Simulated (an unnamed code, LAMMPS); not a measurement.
# Molecular dynamics of amorphous trans-polyacetylene (as short chains C16H20) at 250 K (72 atoms), part 2 of 4

Aim: follow amorphous trans-polyacetylene (as short chains C16H20) at 250 K (72 atoms) for a short time with forces from DFT, then look at structure and electrons in the last frame.

unnamed code; Kohn-Sham DFT, r2SCAN+D3(BJ), PAW (set soft_2), plane waves.

The cell: 32 C and 40 H. The network of contacts between molecules at the start is that of the classical potential that made the cell. The density was typed from a rule of thumb and may lie off the real one at this temperature.

So far. Step 3 (Single point at the start): Neighbours are counted within 1.34 Å (H-C), 1.85 Å (C-C).

## 4. Dynamics at 250 K

A Langevin thermostat couples each atom to a heat bath, at the price of damped dynamics. The time step is 0.5 fs, short enough for the stretching of bonds to hydrogen.

File input.yaml:

```yaml
crystal:
  lattice:
    - [8.68621, 0.0, 0.0]
    - [0.0, 8.68621, 0.0]
    - [0.0, 0.0, 8.68621]
  atoms:
    [... the 72 atom lines of step 3 ...]
kpoints:
  mp_grid: { grid: [1, 1, 1] }
hamiltonian:
  xc: r2scan
  dispersion: d3bj
scf:
  occupations: { method: gaussian, width: 0.05 }
output:
  forces: true
md:
  timestep: 0.5
  n_steps: 100
  ensemble: nvt_langevin
  temperature: 250
  initial_velocities: maxwell_boltzmann
  seed: 616
```

On the command line:

```
$ dft run input.yaml --threads 4 --pin off --max-ram 8192MiB --backend cpu --events-out ev --progress --plain --runs-dir out
```

What it wrote:

```text
Warning: md: disabling space-group detection — thermal motion breaks the input geometry's symmetry, so no spatial operation reduces the k-mesh or symmetrises the density; time reversal is kept, so that k and −k are solved as one point where they differ and the mesh holds both, and exact exchange and, on two spinor components, a DFT+U term hold to it where the run has them: [...]
[...]
Crystal: 72 atoms, lattice volume = 655.377 Å³
Basis set: ecut = 500 eV, 16663 PW (Γ), exchange–correlation on 256×256×256 points (64 copies of the dense FFT grid, shifted against one another)
Bands: 156, of which v1, the nominal top of the filled ones, is band 84 counted from 1 (83 counted from 0)
Symmetry: 1 space group operations
k-points: 1
[...]
SCF iter   1: F=—  HF=-8691.462908 eV  |F-HF|=—  |Δ(HF+E_count)|=         —  Δρ=7.25e-3  dr2=2.76e-1  dr2_τ=7.16e0  ethr=1.77e-3  ⟨swp⟩=6.0  Hψ=729  notcnv=0  defer=31
[...]
SCF iter  10: F=-8690.627760 eV  HF=-8690.627760 eV  |F-HF|=5.18e-8  |Δ(HF+E_count)|=   2.21e-7  Δρ=1.68e-6  dr2=2.41e-8  dr2_τ=2.56e-9  ethr=4.29e-11  ⟨swp⟩=5.0  Hψ=346  notcnv=0
SCF 1 converged in 10 iterations: F = -8690.627760 eV  dr2 = 2.41e-8
[...]
md step     0: t =     0.00 fs  T =   246.5 K  F+E_penalty+E_count = -8690.62776010 eV  E_kin = 2.294365 eV  (10 SCF iters)
[... from here on, the SCF cycles and remarks between the steps are left out ...]
md step     1: t =     0.50 fs  T =   256.9 K  F+E_penalty+E_count = -8690.72507430 eV  E_kin = 2.390558 eV  (8 SCF iters)
md step     2: t =     1.00 fs  T =   272.3 K  F+E_penalty+E_count = -8690.80270272 eV  E_kin = 2.533757 eV  (8 SCF iters)
md step     3: t =     1.50 fs  T =   267.5 K  F+E_penalty+E_count = -8690.84770332 eV  E_kin = 2.489935 eV  (8 SCF iters)
md step     4: t =     2.00 fs  T =   270.5 K  F+E_penalty+E_count = -8690.86577600 eV  E_kin = 2.517733 eV  (8 SCF iters)
md step     5: t =     2.50 fs  T =   266.5 K  F+E_penalty+E_count = -8690.85953034 eV  E_kin = 2.480532 eV  (5 SCF iters)
md step     6: t =     3.00 fs  T =   263.0 K  F+E_penalty+E_count = -8690.83717616 eV  E_kin = 2.447217 eV  (5 SCF iters)
md step     7: t =     3.50 fs  T =   258.8 K  F+E_penalty+E_count = -8690.82236422 eV  E_kin = 2.408746 eV  (5 SCF iters)
md step     8: t =     4.00 fs  T =   260.7 K  F+E_penalty+E_count = -8690.83000374 eV  E_kin = 2.426052 eV  (5 SCF iters)
md step     9: t =     4.50 fs  T =   265.0 K  F+E_penalty+E_count = -8690.85973138 eV  E_kin = 2.465961 eV  (5 SCF iters)
md step    10: t =     5.00 fs  T =   268.0 K  F+E_penalty+E_count = -8690.91091758 eV  E_kin = 2.494637 eV  (8 SCF iters)
md step    11: t =     5.50 fs  T =   274.9 K  F+E_penalty+E_count = -8690.97374022 eV  E_kin = 2.557988 eV  (5 SCF iters)
md step    12: t =     6.00 fs  T =   277.6 K  F+E_penalty+E_count = -8691.02318463 eV  E_kin = 2.583512 eV  (5 SCF iters)
md step    13: t =     6.50 fs  T =   284.3 K  F+E_penalty+E_count = -8691.04304252 eV  E_kin = 2.645944 eV  (5 SCF iters)
md step    14: t =     7.00 fs  T =   281.3 K  F+E_penalty+E_count = -8691.02738698 eV  E_kin = 2.618350 eV  (5 SCF iters)
md step    15: t =     7.50 fs  T =   279.8 K  F+E_penalty+E_count = -8690.98543561 eV  E_kin = 2.603858 eV  (5 SCF iters)
md step    16: t =     8.00 fs  T =   275.9 K  F+E_penalty+E_count = -8690.92701889 eV  E_kin = 2.567721 eV  (5 SCF iters)
md step    17: t =     8.50 fs  T =   267.7 K  F+E_penalty+E_count = -8690.86038173 eV  E_kin = 2.491666 eV  (5 SCF iters)
md step    18: t =     9.00 fs  T =   265.9 K  F+E_penalty+E_count = -8690.80340479 eV  E_kin = 2.474423 eV  (5 SCF iters)
md step    19: t =     9.50 fs  T =   263.3 K  F+E_penalty+E_count = -8690.76918412 eV  E_kin = 2.450294 eV  (5 SCF iters)
md step    20: t =    10.00 fs  T =   264.1 K  F+E_penalty+E_count = -8690.76075603 eV  E_kin = 2.458301 eV  (8 SCF iters)
md step    21: t =    10.50 fs  T =   264.0 K  F+E_penalty+E_count = -8690.77948188 eV  E_kin = 2.457409 eV  (5 SCF iters)
md step    22: t =    11.00 fs  T =   273.5 K  F+E_penalty+E_count = -8690.81694569 eV  E_kin = 2.545205 eV  (5 SCF iters)
md step    23: t =    11.50 fs  T =   276.7 K  F+E_penalty+E_count = -8690.85657791 eV  E_kin = 2.574710 eV  (5 SCF iters)
[...]
md step    93: t =    46.50 fs  T =   273.8 K  F+E_penalty+E_count = -8690.88794638 eV  E_kin = 2.548570 eV  (5 SCF iters)
md step    94: t =    47.00 fs  T =   269.0 K  F+E_penalty+E_count = -8690.84538582 eV  E_kin = 2.503336 eV  (5 SCF iters)
md step    95: t =    47.50 fs  T =   262.9 K  F+E_penalty+E_count = -8690.82994566 eV  E_kin = 2.446811 eV  (5 SCF iters)
md step    96: t =    48.00 fs  T =   267.4 K  F+E_penalty+E_count = -8690.83454247 eV  E_kin = 2.488170 eV  (5 SCF iters)
md step    97: t =    48.50 fs  T =   268.9 K  F+E_penalty+E_count = -8690.83971218 eV  E_kin = 2.502883 eV  (5 SCF iters)
md step    98: t =    49.00 fs  T =   267.5 K  F+E_penalty+E_count = -8690.83844139 eV  E_kin = 2.489989 eV  (5 SCF iters)
md step    99: t =    49.50 fs  T =   267.5 K  F+E_penalty+E_count = -8690.82937517 eV  E_kin = 2.489863 eV  (5 SCF iters)
md step   100: t =    50.00 fs  T =   266.9 K  F+E_penalty+E_count = -8690.81115663 eV  E_kin = 2.483604 eV  (8 SCF iters)
[...]
SCF iter   2: F=-8690.811157 eV  HF=-8690.811157 eV  |F-HF|=8.00e-9  |Δ(HF+E_count)|=   4.90e-9  Δρ=6.45e-7  dr2=5.89e-9  dr2_τ=1.15e-9  ethr=2.07e-11  ⟨swp⟩=3.0  Hψ=328  notcnv=0
SCF 102 converged in 2 iterations: F = -8690.811157 eV  dr2 = 5.89e-9
SCF converged after 2 iterations
Free energy (F): -8690.811157 eV
[...]
Internal energy: -8690.811157 eV  (E = F + TS)
E sigma→0 (E₀):  -8690.811157 eV
Fermi energy:    1.952799 eV
[...]
--- Forces (eV/Å), atoms counted from 1 ---
  atom   1  C      1.11240481    -3.36236222    -0.36557541
  atom   2  C     -1.39660362     2.27043807     0.20372260
  atom   3  C     -1.05708491     1.51466928    -0.66398620
  atom   4  C     -0.00488185    -0.18215050    -1.25447000
  atom   5  C      1.07491323    -0.33444033     0.08583482
  atom   6  C     -0.58028315     0.16272586    -0.12174745
  atom   7  C     -0.77603100     1.15207694    -0.96928861
  atom   8  C     -0.43274357     0.30161457     2.27158798
  atom   9  C      0.15232632    -0.45555979    -2.33103870
  atom  10  C     -0.26806341    -0.67974774     0.92996126
  atom  11  C      0.13342885     1.49325119    -1.43389486
  atom  12  C      0.05289428    -0.85165286     1.93755311
  atom  13  C     -0.51576560     1.15316108    -0.42403667
  atom  14  C      1.22267122    -0.09979318    -0.68807473
[...]
atom  71  H      0.82004818    -0.20599889    -0.43972912
  atom  72  H      0.03750143     0.25143787    -0.42102382
  max |Σ_I F_I| component: 7.80e-5 eV/Å
--- MD trajectory: 100 steps, t = 0.0 → 50.0 fs ---
  final state: T = 266.9 K   F+E_penalty+E_count = -8690.81115663 eV   E_kin = 2.483604 eV
```

Run time: 6.1 min. Hardware: 4 threads of Intel Xeon 6975P-C (Granite Rapids), shared host; peak memory 1.8 GiB; 23 min of CPU time.

The program notes that it switched symmetry off.

Rows from the run:

```
time (fs)  T (K)  potential (meV/atom)
      0.0    247                   0.0
      3.5    259                  -2.7
      6.5    284                  -5.8
     10.0    264                  -1.8
     13.5    271                  -3.1
     16.5    270                  -3.8
     20.0    270                  -4.8
     23.5    300                  -8.1
     26.5    275                  -6.7
     30.0    271                  -7.3
     33.5    264                  -6.1
     36.5    257                  -3.9
     40.0    293                  -7.8
     43.5    319                 -10.3
     46.5    274                  -3.6
     50.0    267                  -2.5
```

Mean square displacement from the first frame to the last: C 0.050 Å², H 0.14 Å².

The mean square displacement by time lag:

```
time lag (fs)   C (Å²)   H (Å²)
         0.50   1.6e-5   1.6e-4
         1.50   1.5e-4  0.00141
         2.50   4.0e-4  0.00372
         3.50   7.7e-4  0.00678
         4.50  0.00124   0.0103
         5.50  0.00179   0.0139
         6.50  0.00241   0.0174
         7.50  0.00309   0.0209
         8.50  0.00382   0.0244
         9.50  0.00458   0.0281
        10.50  0.00537   0.0319
        11.50  0.00620   0.0360
        12.50  0.00704   0.0402
        13.50  0.00790   0.0443
        14.50  0.00876   0.0481
        15.50  0.00964   0.0515
        16.50   0.0105   0.0541
        17.50   0.0114   0.0562
        18.50   0.0123   0.0579
        19.50   0.0132   0.0593
        20.50   0.0142   0.0608
        21.50   0.0152   0.0628
        22.50   0.0162   0.0651
        23.50   0.0173   0.0680
        25.00   0.0191   0.0728
```

The drift taken off is the plain mean over atoms, not the centre of mass, so with hydrogen in the cell the heavy atoms' values at short lags are too large.

Over the second half of 50 fs the temperature averages 277 K with swings of 16 K r.m.s. From first frame to last H has the largest mean square displacement, 0.14 Å² at the end; the farthest move is 0.75 Å. The run spans 0.05 ps, too short for its means to be equilibrium values.

## 5. Local order late in the run

The g(r) is a mean over the second half; what follows it is taken at the last frame.

Bonds before and after, by the cutoffs listed below:

```
pair  bonds before  bonds after  mean before (Å)  mean after (Å)  spread before (Å)  spread after (Å)
 H-C            40           40            1.083           1.097              0.025             0.030
 C-C            30           30            1.393           1.411              0.057             0.053
```

Density 1.08 g/cm³, 9.102 Å³ an atom.

Mean of 14 frames. Pair distribution functions g(r), in bins of 0.1 Å:

```
r (Å)  total   H-H   H-C   C-C
 0.95   0.00  0.00  0.00  0.00
 1.05   4.29  0.00  8.69  0.00
 1.15   2.47  0.00  5.00  0.00
 1.25   0.00  0.00  0.00  0.00
 1.35   1.80  0.00  0.00  9.09
 1.45   1.15  0.00  0.00  5.83
 1.55   0.14  0.00  0.00  0.72
 1.65   0.07  0.23  0.00  0.00
 1.75   0.50  1.61  0.00  0.00
 1.85   0.21  0.67  0.00  0.00
 1.95   0.17  0.44  0.06  0.00
 2.05   1.07  0.78  1.68  0.00
 2.15   2.05  0.81  3.65  0.00
 2.25   0.65  0.88  0.76  0.00
 2.35   0.63  1.62  0.05  0.55
 2.45   1.29  1.84  0.24  3.08
 2.55   1.07  1.52  0.78  1.09
 2.65   1.09  0.98  1.59  0.00
 2.75   0.99  0.69  1.58  0.00
 2.85   0.67  0.73  0.89  0.00
 2.95   0.70  0.73  0.91  0.13
 3.05   1.09  1.88  0.98  0.13
 3.15   1.12  1.64  1.09  0.37
 3.25   0.98  0.90  1.23  0.46
 3.35   0.89  0.85  0.87  1.00
 3.45   0.71  0.75  0.68  0.73
 3.55   0.87  0.75  0.90  1.01
 3.65   1.04  0.88  0.83  1.84
 3.75   1.13  0.70  0.96  2.23
 3.85   1.05  0.76  0.98  1.69
 3.95   1.09  0.89  1.21  1.07
 4.05   1.27  1.03  1.54  0.99
 4.15   1.09  0.96  1.32  0.71
 4.25   0.96  0.86  1.08  0.83
```

Bonds by pair of elements; cutoffs follow the first minimum of g(r), held within bounds set by covalent radii, and pairs that aren't listed don't count as bonded:

```
pair A-B  cutoff (Å)  bonds  mean length (Å)  spread (Å)  shortest (Å)  B about A  A about B
     H-C        1.34     40             1.10        0.03          1.05          1       1.25
     C-C        1.85     30             1.41       0.053          1.32       1.88       1.88
```

How many atoms have how many bonded neighbours:

```
element  mean   1   3  4
      C  3.12   0  28  4
      H     1  40   0  0
```

Bond angles (no mean is given where the spread exceeds 20°):

```
angle  count  mean (°)  spread (°)
C-C-H     68       117         4.1
C-C-C     28       123         3.5
H-C-H     12       107           4
```

Bond length by coordination (bonds to H left out):

```
element  coordination  atoms  mean bond length (Å)
      C             3     28                  1.41
      C             4      4                  1.48
```

By these cutoffs 88 % of C atoms have 3 and all H atoms have 1 bonded neighbour. The C-C-H angle averages 117° with a spread of 4°.

(Continued in part 3 of 4.)

[Logs are printed without paths, hosts, clocks, repeated set-up lines and the standing remarks that a program may print on its own settings, such as how far it seeks lower states.]

[Hosts, paths, dates, database ids (printed as entryN), source tags and the programs' standing remarks are cut or masked in the printed files.]
